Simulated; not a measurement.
Records of electronic-structure calculations.

```xyz
5
Lattice="2.677 0.000 0.000 -1.339 2.319 0.000 0.000 0.000 41.498" Properties=species:S:1:pos:R:3 subject="Ru-Os-Os-Os-Ru stack of (111) layers: Migdal–Eliashberg transition temperature" method="DFT PBEsol, scalar-relativistic, plane waves, PAW; PAW set soft_1" program="unnamed code" settings_of_one_run="cutoff 420 eV, 12×12×1 k-mesh, Methfessel-Paxton occupations, smearing width 0.2 eV, 24×24×1 scattering mesh, 3×3×1 q-mesh, PAW set soft 1" cost="10 runs, 64 min in all on 4 threads of Arm Neoverse V1, shared host (the runs of this entry)" notes="In doubt: the program doubts the meshes or the phonons of the coupling sums (in some of the runs), which bears on λ, Tc and transport values. Values taken over the cell’s volume include its vacuum. The program’s warnings: symmetry narrowed by fft grid and vibrations at or below zero. No spin–orbit coupling, which matters for Os. The structure is a hand-built model. By the run’s own test λ is not converged in the fine mesh: it moves by 13 % between the two finest. The run’s transport test calls it not converged in the mesh; ρ(300 K) moves by 2 % in the component that moves most. μ* is a typed number, phonons are harmonic, and spin fluctuations are left out; at μ* = 0.13 McMillan’s formula turns 1 % in λ into about 2.5 % in Tc." meshes="q 3×3×1, k 12×12×1, scattering 24×24×1" coupling_constant_lambda="0.763" log_mean_phonon_energy_omega_log="17.7 meV" allen_dynes_tc_at_mu_star_0p1="9.06 K" allen_dynes_tc_at_mu_star_0p13="7.17 K" anisotropic_eliashberg_tc_at_mu_star_0p1="8.83 K" anisotropic_eliashberg_tc_at_mu_star_0p13="6.91 K"
Ru    0.000    0.000    5.604
Os    0.000    1.546    7.696
Os    1.339    0.773    9.925
Os    0.000    0.000   12.153
Ru    0.000    1.546   14.245
```

[Logs are printed without paths, hosts, clocks, repeated set-up lines and the standing remarks that a program may print on its own settings, such as how far it seeks lower states.]

[Hosts, paths, dates, database ids (printed as entryN), source tags and the programs' standing remarks are cut or masked in the printed files.]
